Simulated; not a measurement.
Entries from a set of simulations; values are calculated unless marked as measured.

```cif
data_namn6sn
_symmetry_space_group_name_H-M 'Amm2'
_symmetry_Int_Tables_number 38
_cell_length_a 4.1829
_cell_length_b 5.4509
_cell_length_c 9.5855
_cell_angle_alpha 90.000
_cell_angle_beta 90.000
_cell_angle_gamma 90.000
_cell_volume 218.55
loop_
_atom_site_label
_atom_site_type_symbol
_atom_site_symmetry_multiplicity
_atom_site_Wyckoff_symbol
_atom_site_fract_x
_atom_site_fract_y
_atom_site_fract_z
_atom_site_occupancy
Sn1 Sn 2 b 0.50000 0.00000 0.20166 1
Mn1 Mn 2 a 0.00000 0.50000 0.31611 1
Mn2 Mn 2 a 0.00000 0.00000 0.37992 1
Mn3 Mn 4 d 0.00000 0.21218 0.04634 1
Mn4 Mn 4 e 0.50000 0.70566 0.42879 1
Na1 Na 2 b 0.50000 0.50000 0.14785 1
_calc_subject 'A hypothetical structure for NaMn6Sn'
_calc_method 'DFT, PBEsol, plane-wave PAW, files of the set soft_1, scalar-relativistic, ferromagnetic start, cell and ions relaxed at zero pressure; PAW set soft_1'
_calc_program 'unnamed code'
_calc_settings 'cutoff 420 eV, 6×6×6 k-mesh, Fermi-Dirac occupations, smearing width 0.05 eV, collinear spin, PAW set soft 1, starting moments 0 4 4 4 4 4 4 0 μB'
_calc_cost '1 run, 22 min in all on 4 threads of Arm Neoverse V1, shared host (the runs of this entry)'
_calc_notes 'The run is spin-polarised, with a total moment of 5.47 μB a cell (absolute 11.42). The program’s warnings: seeded moment not kept.'
_calc_space_group_relaxed 'Amm2'
_calc_conventional_cell 'a = 4.183, b = 5.451, c = 9.586 Å; α = 90.0°, β = 90.0°, γ = 90.0°'
_calc_volume_per_atom '13.66 Å³ (guess 15.59)'
_calc_total_moment '5.47 μB in the cell of 8 atoms'
```

[Logs are printed without paths, hosts, clocks, repeated set-up lines and the standing remarks that a program may print on its own settings, such as how far it seeks lower states.]

[Hosts, paths, dates, database ids (printed as entryN), source tags and the programs' standing remarks are cut or masked in the printed files.]
